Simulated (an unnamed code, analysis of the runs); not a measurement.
# Scatterers in a linear Ta chain, part 2 of 3

Which defect blocks the current most, and in which spin?

unnamed code; DFT PBE, plane waves, PAW; relaxation of a chain's period (the session's first sound run).

So far, conductance of the junction (G₀): step 5 (transmission, 14 atoms, defect HH set into the chain) 0.646. Also absolute moment (μB): step 2 (the relaxed wire) 1.14; step 3 (channels of the lead, other starting moments, k-mesh 1×1×34) 0.912.

In doubt: warnings of the run leave room for a lower electronic state, so energies may not be the lowest and differences between runs may mislead.

## (6) Conductance and thermopower from T(E), 14 atoms

This step: Landauer integrals over the computed T(E), interpolated linearly between its energies (analysis of the runs above).

Conductance and thermopower are moments of T(E) over the thermal window; sliding the window along E stands for a gate that leaves T(E) rigid.

Numbers from this step:

* conductance at 300 K, interpolated from T(E): 0.6465 G₀
* thermopower at 300 K: 1.676 μV/K
* Lorenz number over L0: 0.9989
* spin polarisation of the transmission: 1.923 %

T(E) held rigid; rough near sharp steps of T(E). The conductance at 300 K by shift of the leads' level:

| shift of the leads' level (eV) | conductance at 300 K (G₀) |
| --- | --- |
| -1.65 | 0.682 |
| -1.55 | 0.564 |
| -1.40 | 0.684 |
| -1.30 | 0.825 |
| -1.20 | 0.900 |
| -1.10 | 0.872 |
| -0.95 | 0.798 |
| -0.85 | 0.757 |
| -0.75 | 0.726 |
| -0.65 | 0.705 |
| -0.50 | 0.692 |
| -0.40 | 0.691 |
| -0.30 | 0.680 |
| -0.15 | 0.666 |
| -0.05 | 0.654 |
| 0.05 | 0.639 |
| 0.15 | 0.625 |
| 0.30 | 0.633 |
| 0.40 | 0.649 |
| 0.50 | 0.654 |
| 0.65 | 0.712 |
| 0.75 | 0.759 |
| 0.85 | 0.800 |
| 0.95 | 0.836 |
| 1.10 | 0.911 |
| 1.20 | 0.996 |
| 1.30 | 1.07 |
| 1.40 | 1.06 |
| 1.55 | 1.11 |
| 1.65 | 1.05 |

T(E) held rigid; rough near sharp steps of T(E). Thermopower at 300 K against shift of the leads' level:

| shift of the leads' level (eV) | thermopower at 300 K (μV/K) |
| --- | --- |
| -1.6 | 13.7 |
| -1.4 | -15.9 |
| -1.2 | -1.24 |
| -1.0 | 4.34 |
| -0.8 | 3.06 |
| -0.6 | 1.22 |
| -0.4 | 0.770 |
| -0.2 | 1.02 |
| 0.0 | 1.68 |
| 0.2 | 0.317 |
| 0.4 | -0.365 |
| 0.6 | -4.62 |
| 0.8 | -3.81 |
| 1.0 | -3.79 |
| 1.2 | -6.92 |
| 1.4 | -0.164 |
| 1.6 | 4.50 |

The two levels move by half the bias each and T(E) is held rigid. Table of current from the zero-bias T(E) by bias:

| bias (V) | current from the zero-bias T(E) (μA) |
| --- | --- |
| 0.000 | 0 |
| 0.100 | 5.01 |
| 0.200 | 10.0 |
| 0.300 | 15.0 |
| 0.400 | 20.0 |
| 0.500 | 25.0 |
| 0.600 | 30.1 |
| 0.700 | 35.2 |
| 0.800 | 40.4 |
| 0.900 | 45.6 |
| 1.000 | 50.8 |
| 1.100 | 56.0 |
| 1.200 | 61.4 |
| 1.300 | 66.8 |
| 1.400 | 72.3 |
| 1.500 | 78.0 |
| 1.600 | 83.9 |
| 1.700 | 89.8 |
| 1.800 | 95.9 |
| 1.900 | 102 |
| 2.000 | 109 |

By hand, Mott's formula: S = −(π²k²T/3e) d ln T/dE, and π²k²T/3e = 7.33 μV/K × eV at 300 K. The computed T is 1.32 at -0.075 eV and 1.27 at +0.065 eV (both spins added), so d ln T/dE ≈ -0.232 per eV and S ≈ 1.70 μV/K, against 1.68 from the integrals.

The thermopower is 1.68 μV/K. The Lorenz ratio is 1.00, where the Wiedemann-Franz law gives 1. Moving the level by up to 0.1 eV either way gives 1.4 to 1.7 μV/K.

## (7) Relaxing the junction, 13 atoms, defect C set into the chain

This step: DFT PBE, plane waves, PAW; relaxation of a junction in a chain, ends held (unnamed code).

System of this step: linear Ta chain, C set into the chain. The cell holds 13 atoms: 12 Ta and 1 C. Cell: a = 7.500 Å, b = 7.500 Å, c = 30.596 Å, α = 90.0°, β = 90.0°, γ = 90.0°. Regions: held atoms, 7 atoms (7 Ta); free atoms, 6 atoms (5 Ta and 1 C). Vacuum lies along a and b. The structure's axis is c.

6 atoms at the defect are free to relax, while 7 stay where the perfect chain has them, so that the ends still repeat as a lead.

input.yaml

```yaml
crystal:
  lattice:
    - [7.5, 0.0, 0.0]
    - [0.0, 7.5, 0.0]
    - [0.0, 0.0, 30.5955189942]
  atoms:
    - { symbol: Ta, position: [0.5, 0.5, 0.0], spin: 0.49 }
    - { symbol: Ta, position: [0.5, 0.5, 0.079215083], spin: 0.49 }
    - { symbol: Ta, position: [0.5, 0.5, 0.158430166], spin: 0.49 }
    - { symbol: Ta, position: [0.5, 0.5, 0.23764525], spin: 0.49 }
    - { symbol: Ta, position: [0.5, 0.5, 0.316860333], spin: 0.49 }
    - { symbol: Ta, position: [0.5, 0.5, 0.396075416], spin: 0.49 }
    - { symbol: Ta, position: [0.5, 0.5, 0.475290499], spin: 0.49 }
    - { symbol: Ta, position: [0.5, 0.5, 0.603924584], spin: 0.49 }
    - { symbol: Ta, position: [0.5, 0.5, 0.683139667], spin: 0.49 }
    - { symbol: Ta, position: [0.5, 0.5, 0.76235475], spin: 0.49 }
    - { symbol: Ta, position: [0.5, 0.5, 0.841569834], spin: 0.49 }
    - { symbol: Ta, position: [0.5, 0.5, 0.920784917], spin: 0.49 }
    - { symbol: C, position: [0.5, 0.5, 0.551674234] }
magnetization:
  spin_polarized: true
kpoints:
  mp_grid: { grid: [1, 1, 2] }
scf:
  occupations: { method: fermi_dirac, width: 0.05 }
hamiltonian:
  xc: pbe
relax:
  constraints: [{ sites: [0, 1, 2, 3, 9, 10, 11] }]
  f_tol: 0.03
  max_steps: 40
```

Run with:

```
> dft run input.yaml --threads 4 --pin off --max-ram 8192MiB --backend cpu --events-out ev --progress --plain --runs-dir out
```

Elapsed: 1.9 min, on 4 threads of Intel Xeon Platinum 8259CL at 2.50GHz (Skylake/Cascade Lake), shared host; peak memory 3.2 GiB.

The steps of the relaxation:

| step | energy less that of the first step (eV) | largest force component (eV/Å) |
| --- | --- | --- |
| 1 | 0.0000 | 13.9982 |
| 2 | -1.7034 | 5.4509 |
| 3 | -2.0977 | 1.8913 |
| 4 | -2.1310 | 1.6401 |
| 5 | -2.2071 | 0.2556 |
| 6 | -2.2105 | 0.1204 |
| 7 | -2.2110 | 0.0326 |
| 8 | -2.2111 | 0.0042 |

Forces are held to the 8 operations that the run works with; a distortion that breaks them can't arise in this run.

The atoms that moved most (Å):

| atom | dx | dy | dz | length |
| --- | --- | --- | --- | --- |
| C13 | 0.000 | 0.000 | -0.365 | 0.365 |
| Ta6 | 0.000 | 0.000 | 0.168 | 0.168 |
| Ta5 | 0.000 | 0.000 | -0.142 | 0.142 |
| Ta8 | 0.000 | 0.000 | -0.110 | 0.110 |
| Ta9 | 0.000 | 0.000 | 0.094 | 0.094 |
| Ta7 | 0.000 | 0.000 | -0.034 | 0.034 |

Numbers from this step:

| Quantity | Value |
| --- | --- |
| energy at zero smearing | -119374.8006 eV |
| total moment | 12.90 μB |
| absolute moment | 12.94 μB |

Site moment by atom:

| atom | site moment (μB) |
| --- | --- |
| Ta1 | 0.513 |
| Ta2 | 0.414 |
| Ta3 | 0.543 |
| Ta4 | 0.338 |
| Ta5 | 0.522 |
| Ta6 | 0.411 |
| Ta7 | 0.311 |
| Ta8 | 0.176 |
| Ta9 | 0.606 |
| Ta10 | 0.284 |
| Ta11 | 0.632 |
| Ta12 | 0.389 |
| C13 | -0.008 |

The largest force component on a free atom ends at 0.004 eV/Å, under the limit of 0.03. C ends nearest to Ta at 1.85 Å and Ta at 2.01 Å.

## (8) The open system, 13 atoms, defect C set into the chain

This step: DFT PBE, plane waves, PAW; transmission of a junction in a chain (unnamed code).

The transmission is computed for this geometry in the same way.

input.yaml

```yaml
crystal:
  lattice:
    - [7.5, 0.0, 0.0]
    - [0.0, 7.5, 0.0]
    - [0.0, 0.0, 30.5955189942]
  atoms:
    - { symbol: Ta, position: [0.5, 0.5, 0.0], spin: 0.49 }
    - { symbol: Ta, position: [0.5, 0.5, 0.079215083], spin: 0.49 }
    - { symbol: Ta, position: [0.5, 0.5, 0.158430166], spin: 0.49 }
    - { symbol: Ta, position: [0.5, 0.5, 0.23764525], spin: 0.49 }
    - { symbol: Ta, position: [0.5, 0.5, 0.3122078564], spin: 0.52 }
    - { symbol: Ta, position: [0.5, 0.5, 0.401557293], spin: 0.41 }
    - { symbol: Ta, position: [0.5, 0.5, 0.474183447], spin: 0.31 }
    - { symbol: Ta, position: [0.5, 0.5, 0.6003335838], spin: 0.18 }
    - { symbol: Ta, position: [0.5, 0.5, 0.6862010846], spin: 0.61 }
    - { symbol: Ta, position: [0.5, 0.5, 0.76235475], spin: 0.49 }
    - { symbol: Ta, position: [0.5, 0.5, 0.841569834], spin: 0.49 }
    - { symbol: Ta, position: [0.5, 0.5, 0.920784917], spin: 0.49 }
    - { symbol: C, position: [0.5, 0.5, 0.5397353036] }
magnetization:
  spin_polarized: true
kpoints:
  mp_grid: { grid: [1, 1, 4] }
scf:
  occupations: { method: fermi_dirac, width: 0.05 }
hamiltonian:
  xc: pbe
output:
  transmission:
    e_range: [-2, 2]
    de: 0.035
    kmesh: [1, 1]
    reduced_basis: true
    leads: [[11, 0]]
  dos: { projected: true, e_range: [-4, 3] }
  write_potential: true
  write_density: true
  volumetric_format: npy
```

The job ended after 2.6 min (4 threads; peak memory 3.4 GiB; 9.3 min of CPU time).

Numbers from this step:

```
energy at zero smearing                                       : -119374.7949 eV
total moment                                                  : 12.64 μB
absolute moment                                               : 12.69 μB
transmission at the energy nearest the Fermi level, spin up   : 1.004
transmission at the energy nearest the Fermi level, spin down : 1.016
step of the lead's Hamiltonian                                : 75.4 meV
conductance of the junction                                   : 1.014 G₀
```

Table of transmission by energy, zero at the Fermi level:

| energy (eV) | spin up | spin down |
| --- | --- | --- |
| -2.00 | 1.26 | 1.39 |
| -1.90 | 1.12 | 1.10 |
| -1.79 | 1.06 | 1.03 |
| -1.69 | 1.17 | 1.00 |
| -1.58 | 1.47 | 0.986 |
| -1.48 | 1.90 | 0.973 |
| -1.37 | 2.29 | 1.05 |
| -1.26 | 2.41 | 1.18 |
| -1.23 | 2.39 | 1.25 |
| -1.12 | 2.16 | 1.56 |
| -1.02 | 1.87 | 2.03 |
| -0.92 | 1.60 | 2.39 |
| -0.81 | 1.39 | 2.17 |
| -0.70 | 1.23 | 1.67 |
| -0.60 | 1.12 | 1.28 |
| -0.49 | 1.05 | 1.06 |
| -0.39 | 1.02 | 0.956 |
| -0.28 | 1.07 | 0.923 |
| -0.18 | 1.04 | 0.934 |
| -0.07 | 1.01 | 0.975 |
| -0.01 | 1.00 | 1.02 |
| 0.07 | 1.01 | 1.06 |
| 0.17 | 1.05 | 1.15 |
| 0.28 | 1.12 | 1.23 |
| 0.38 | 1.20 | 1.32 |
| 0.48 | 1.31 | 1.47 |
| 0.59 | 1.44 | 1.68 |
| 0.69 | 1.56 | 1.69 |
| 0.80 | 1.62 | 1.55 |
| 0.91 | 1.63 | 1.41 |
| 1.01 | 1.61 | 1.40 |
| 1.11 | 1.60 | 1.44 |
| 1.22 | 1.69 | 1.51 |
| 1.36 | 0.793 | 1.62 |
| 1.47 | 0.742 | 1.69 |
| 1.57 | 0.624 | 1.72 |
| 1.68 | 0.634 | 1.65 |
| 1.78 | 0.638 | 1.72 |
| 1.89 | 0.639 | 0.814 |
| 1.99 | 0.638 | 0.803 |

The open channels of the lead by energy, zero at the Fermi level:

| energy (eV) | spin up | spin down |
| --- | --- | --- |
| -2.000 | 4 | 3 |
| -1.895 | 4 | 3 |
| -1.790 | 4 | 3 |
| -1.685 | 4 | 3 |
| -1.615 | 4 | 3 |
| -1.510 | 4 | 3 |
| -1.405 | 4 | 4 |
| -1.300 | 4 | 4 |
| -1.195 | 4 | 4 |
| -1.090 | 4 | 4 |
| -0.985 | 4 | 4 |
| -0.915 | 4 | 4 |
| -0.810 | 4 | 4 |
| -0.705 | 4 | 4 |
| -0.600 | 6 | 4 |
| -0.495 | 6 | 4 |
| -0.390 | 6 | 4 |
| -0.285 | 6 | 4 |
| -0.215 | 6 | 4 |
| -0.110 | 6 | 4 |
| -0.005 | 6 | 4 |
| 0.100 | 6 | 5 |
| 0.205 | 6 | 6 |
| 0.310 | 6 | 6 |
| 0.415 | 6 | 6 |
| 0.485 | 6 | 6 |
| 0.590 | 6 | 6 |
| 0.695 | 6 | 6 |
| 0.800 | 6 | 6 |
| 0.905 | 6 | 6 |
| 1.010 | 6 | 6 |
| 1.115 | 6 | 6 |
| 1.185 | 6 | 6 |
| 1.290 | 6 | 6 |
| 1.395 | 4 | 6 |
| 1.500 | 4 | 6 |
| 1.605 | 2 | 6 |
| 1.710 | 1 | 6 |
| 1.815 | 1 | 6 |
| 1.885 | 1 | 4 |

Projected DOS an atom over height of the atomic layer and energy from the Fermi level. Layers: Ta Ta Ta Ta Ta Ta Ta C Ta Ta Ta Ta Ta (hydrogen named only where alone); broadened by a Gaussian of 0.15 eV, since few k-points sample the long cell.

Values in states/eV, 22 rows by 13 columns, each cell a mean:
```
1.18 0.91 1.10 0.66 1.08 0.56 0.71 0.28 0.78 0.82 0.54 1.33 0.63
1.57 1.18 1.40 0.95 1.62 0.68 0.78 0.34 1.40 0.93 0.98 1.51 1.00
1.11 2.45 1.45 1.39 1.92 1.21 1.37 0.55 3.44 1.35 1.73 1.68 2.15
1.68 3.12 2.06 1.74 2.31 2.50 2.54 0.68 4.50 2.19 2.10 2.13 2.76
2.70 2.40 2.88 1.84 2.96 1.90 1.78 0.51 3.98 2.74 2.84 2.37 2.80
3.11 2.27 3.67 2.04 2.98 1.04 1.19 0.53 3.05 2.49 2.75 2.84 2.70
2.05 1.63 2.31 1.23 1.76 1.75 1.85 0.34 2.02 1.91 0.93 2.08 1.60
2.41 1.85 2.45 1.45 2.43 2.35 2.01 0.52 1.73 2.76 1.70 2.27 2.01
2.17 2.40 2.32 2.24 2.51 1.64 1.29 0.54 1.63 2.42 2.47 2.39 2.38
1.20 1.77 1.40 1.42 1.47 2.05 1.42 0.66 1.89 1.37 1.81 1.33 1.80
1.04 1.54 1.21 1.29 1.35 2.11 1.32 0.65 1.61 1.27 1.67 1.22 1.76
1.95 1.98 1.17 1.74 1.49 1.92 1.12 0.54 1.34 1.73 1.53 1.31 1.39
1.50 1.22 1.10 1.56 1.44 1.38 1.07 0.43 0.85 1.44 1.54 1.41 1.23
2.03 1.62 1.87 2.49 1.74 1.36 0.99 0.63 0.63 1.77 2.19 1.91 2.00
1.61 1.54 1.84 1.99 1.27 1.25 1.37 1.53 1.14 1.38 1.60 1.58 1.63
1.03 1.07 1.40 1.39 1.10 1.26 1.92 2.43 1.72 1.15 1.38 1.24 1.14
0.75 0.76 0.77 0.77 0.83 0.95 1.19 1.40 1.05 0.83 0.89 0.69 0.64
0.35 0.35 0.17 0.26 0.47 0.37 0.25 0.37 0.24 0.31 0.42 0.27 0.16
0.25 0.25 0.19 0.26 0.37 0.23 0.10 0.22 0.11 0.19 0.31 0.29 0.19
0.17 0.16 0.31 0.37 0.35 0.20 0.12 0.25 0.14 0.16 0.30 0.41 0.32
0.22 0.20 0.36 0.39 0.32 0.20 0.16 0.30 0.18 0.15 0.24 0.41 0.37
0.43 0.43 0.47 0.40 0.34 0.25 0.21 0.36 0.23 0.17 0.21 0.36 0.43
```
Columns: height of the atomic layer (Å) from 0 to 28.2 (not evenly spaced); rows upwards: energy from the Fermi level (eV) from -3.98 to 1.47.

The conductance is 1.01 G₀, with 6 spin-up and 4 spin-down channels open in the lead. The lead's Hamiltonian steps by 75.4 meV, which the program calls too much for a lead. The largest term of the program's error estimate is 5 %.

## (9) Conductance and thermopower from T(E), 13 atoms

This step: Landauer integrals over the computed T(E), interpolated linearly between its energies (analysis of the runs above).

Numbers from this step:

```yaml
conductance_at_300_k_interpolated_from_t_e: 1.014 G₀
thermopower_at_300_k: -2.551 μV/K
lorenz_number_over_l0: 1.006
spin_polarisation_of_the_transmission: -0.7000 %
```

T(E) held rigid; rough near sharp steps of T(E). Conductance at 300 K against shift of the leads' level:

| shift of the leads' level (eV) | conductance at 300 K (G₀) |
| --- | --- |
| -1.6 | 1.20 |
| -1.4 | 1.60 |
| -1.2 | 1.83 |
| -1.0 | 1.96 |
| -0.8 | 1.74 |
| -0.6 | 1.21 |
| -0.4 | 0.998 |
| -0.2 | 0.992 |
| 0.0 | 1.01 |
| 0.2 | 1.12 |
| 0.4 | 1.29 |
| 0.6 | 1.55 |
| 0.8 | 1.59 |
| 1.0 | 1.51 |
| 1.2 | 1.56 |
| 1.4 | 1.22 |
| 1.6 | 1.17 |

T(E) held rigid; rough near sharp steps of T(E). The thermopower at 300 K by shift of the leads' level:

shift of the leads' level (eV), thermopower at 300 K (μV/K) and a bar from the least value:
```
    -1.65       -7.7 ###
    -1.55      -10.5 
    -1.40       -9.2 ##
    -1.30       -4.7 #######
    -1.20       -2.1 ##########
    -1.10       -2.6 #########
    -0.95        0.3 #############
    -0.85        8.3 ######################
    -0.75       13.6 ############################
    -0.65       12.9 ###########################
    -0.50        7.2 #####################
    -0.40        2.6 ###############
    -0.30       -0.5 ############
    -0.15        0.1 ############
    -0.05       -1.8 ##########
     0.05       -3.2 #########
     0.15       -4.2 #######
     0.30       -4.9 #######
     0.40       -6.1 #####
     0.50       -7.8 ###
     0.65       -2.9 #########
     0.75        1.3 ##############
     0.85        2.8 ################
     0.95        0.9 #############
     1.10       -1.5 ###########
     1.20        0.5 #############
     1.30       15.1 ##############################
     1.40        2.4 ###############
     1.55        2.6 ###############
     1.65        1.8 ##############
```

The two levels move by half the bias each and T(E) is held rigid. Current from the zero-bias T(E) against bias:

| bias (V) | current from the zero-bias T(E) (μA) |
| --- | --- |
| 0.000 | 0 |
| 0.100 | 7.86 |
| 0.200 | 15.8 |
| 0.300 | 23.8 |
| 0.400 | 31.9 |
| 0.500 | 40.1 |
| 0.600 | 48.6 |
| 0.700 | 57.1 |
| 0.800 | 65.8 |
| 0.900 | 74.8 |
| 1.000 | 84.2 |
| 1.100 | 94.1 |
| 1.200 | 105 |
| 1.300 | 116 |
| 1.400 | 127 |
| 1.500 | 139 |
| 1.600 | 152 |
| 1.700 | 165 |
| 1.800 | 178 |
| 1.900 | 192 |
| 2.000 | 205 |

The thermopower is -2.55 μV/K. The Lorenz ratio is 1.01, where the Wiedemann-Franz law gives 1. Moving the level by up to 0.1 eV either way gives -3.7 to -0.81 μV/K.

## (10) The open system, 12 atoms, defect abrupt collinear domain wall

This step: DFT PBE, plane waves, PAW; transmission of a junction in a chain (unnamed code).

System of this step: linear Ta chain, abrupt collinear domain wall. The cell holds 12 atoms: 12 Ta. Its edges and angles: a = 7.500 Å, b = 7.500 Å, c = 29.084 Å, α = 90.0°, β = 90.0°, γ = 90.0°. Vacuum lies along a and b. The structure's axis is c.

input.yaml

```yaml
crystal:
  lattice:
    - [7.5, 0.0, 0.0]
    - [0.0, 7.5, 0.0]
    - [0.0, 0.0, 29.0835189942]
  atoms:
    - { symbol: Ta, position: [0.5, 0.5, 0.0], spin: 0.49 }
    - { symbol: Ta, position: [0.5, 0.5, 0.083333333], spin: 0.49 }
    - { symbol: Ta, position: [0.5, 0.5, 0.166666667], spin: 0.49 }
    - { symbol: Ta, position: [0.5, 0.5, 0.25], spin: 0.49 }
    - { symbol: Ta, position: [0.5, 0.5, 0.333333333], spin: 0.49 }
    - { symbol: Ta, position: [0.5, 0.5, 0.416666667], spin: 0.49 }
    - { symbol: Ta, position: [0.5, 0.5, 0.5], spin: -0.49 }
    - { symbol: Ta, position: [0.5, 0.5, 0.583333333], spin: -0.49 }
    - { symbol: Ta, position: [0.5, 0.5, 0.666666667], spin: -0.49 }
    - { symbol: Ta, position: [0.5, 0.5, 0.75], spin: -0.49 }
    - { symbol: Ta, position: [0.5, 0.5, 0.833333333], spin: -0.49 }
    - { symbol: Ta, position: [0.5, 0.5, 0.916666667], spin: -0.49 }
magnetization:
  spin_polarized: true
kpoints:
  mp_grid: { grid: [1, 1, 5] }
scf:
  occupations: { method: fermi_dirac, width: 0.05 }
hamiltonian:
  xc: pbe
output:
  transmission:
    e_range: [-2, 2]
    de: 0.035
    kmesh: [1, 1]
    reduced_basis: true
    leads: [[2, 3], [8, 9]]
  write_potential: true
  write_density: true
  volumetric_format: npy
```

It took 1.8 min on 4 threads; peak memory 3.1 GiB.

Numbers from this step:

- energy at zero smearing: -119125.5177 eV
- absolute moment: 10.49 μB
- transmission at the energy nearest the Fermi level, spin up: 3.995
- transmission at the energy nearest the Fermi level, spin down: 3.995
- step of the lead's Hamiltonian: 45.6 meV
- conductance of the junction: 4.064 G₀

Transmission against energy, zero at the Fermi level:

| energy (eV) | spin up | spin down |
| --- | --- | --- |
| -2.00 | 2.72 | 2.72 |
| -1.90 | 2.88 | 2.88 |
| -1.79 | 2.94 | 2.94 |
| -1.69 | 2.96 | 2.96 |
| -1.58 | 2.97 | 2.97 |
| -1.48 | 2.98 | 2.98 |
| -1.37 | 3.61 | 3.61 |
| -1.23 | 3.89 | 3.89 |
| -1.12 | 3.93 | 3.93 |
| -1.02 | 3.96 | 3.96 |
| -0.92 | 3.97 | 3.97 |
| -0.81 | 3.98 | 3.98 |
| -0.70 | 3.98 | 3.98 |
| -0.60 | 3.99 | 3.99 |
| -0.49 | 3.99 | 3.99 |
| -0.39 | 3.99 | 3.99 |
| -0.28 | 3.99 | 3.99 |
| -0.18 | 3.99 | 3.99 |
| -0.07 | 3.99 | 3.99 |
| -0.01 | 4.00 | 4.00 |
| 0.07 | 4.45 | 4.45 |
| 0.17 | 5.45 | 5.45 |
| 0.28 | 5.72 | 5.72 |
| 0.38 | 5.83 | 5.83 |
| 0.48 | 5.89 | 5.89 |
| 0.59 | 5.92 | 5.92 |
| 0.69 | 5.94 | 5.94 |
| 0.80 | 5.95 | 5.95 |
| 0.91 | 5.96 | 5.96 |
| 1.01 | 5.95 | 5.95 |
| 1.11 | 5.94 | 5.94 |
| 1.22 | 5.91 | 5.91 |
| 1.36 | 4.57 | 4.57 |
| 1.47 | 3.68 | 3.68 |
| 1.57 | 2.64 | 2.64 |
| 1.68 | 1.000 | 1.000 |
| 1.78 | 1.000 | 1.000 |
| 1.89 | 1.000 | 1.000 |
| 1.99 | 1.000 | 1.000 |

The open channels of the lead by energy, zero at the Fermi level:

| energy (eV) | spin up | spin down |
| --- | --- | --- |
| -2.000 | 4 | 3 |
| -1.790 | 4 | 3 |
| -1.615 | 4 | 3 |
| -1.405 | 4 | 3 |
| -1.195 | 4 | 4 |
| -0.985 | 4 | 4 |
| -0.810 | 4 | 4 |
| -0.600 | 6 | 4 |
| -0.390 | 6 | 4 |
| -0.215 | 6 | 4 |
| -0.005 | 6 | 4 |
| 0.205 | 6 | 6 |
| 0.415 | 6 | 6 |
| 0.590 | 6 | 6 |
| 0.800 | 6 | 6 |
| 1.010 | 6 | 6 |
| 1.185 | 6 | 6 |
| 1.395 | 4 | 6 |
| 1.605 | 2 | 6 |
| 1.815 | 1 | 6 |

Site moment by atom:

| atom | site moment (μB) |
| --- | --- |
| Ta1 | 0.286 |
| Ta2 | 0.427 |
| Ta3 | 0.434 |
| Ta4 | 0.434 |
| Ta5 | 0.427 |
| Ta6 | 0.286 |
| Ta7 | -0.286 |
| Ta8 | -0.427 |
| Ta9 | -0.434 |
| Ta10 | -0.434 |
| Ta11 | -0.427 |
| Ta12 | -0.286 |

The conductance is 4.06 G₀, with 6 spin-up and 4 spin-down channels open in the lead. The lead's Hamiltonian steps by 45.6 meV, which the program calls too much for a lead. The largest term of the program's error estimate is 5 %.

(Continued in part 3 of 3.)

[Logs are printed without paths, hosts, clocks, repeated set-up lines and the standing remarks that a program may print on its own settings, such as how far it seeks lower states.]

[Hosts, paths, dates, database ids (printed as entryN), source tags and the programs' standing remarks are cut or masked in the printed files.]
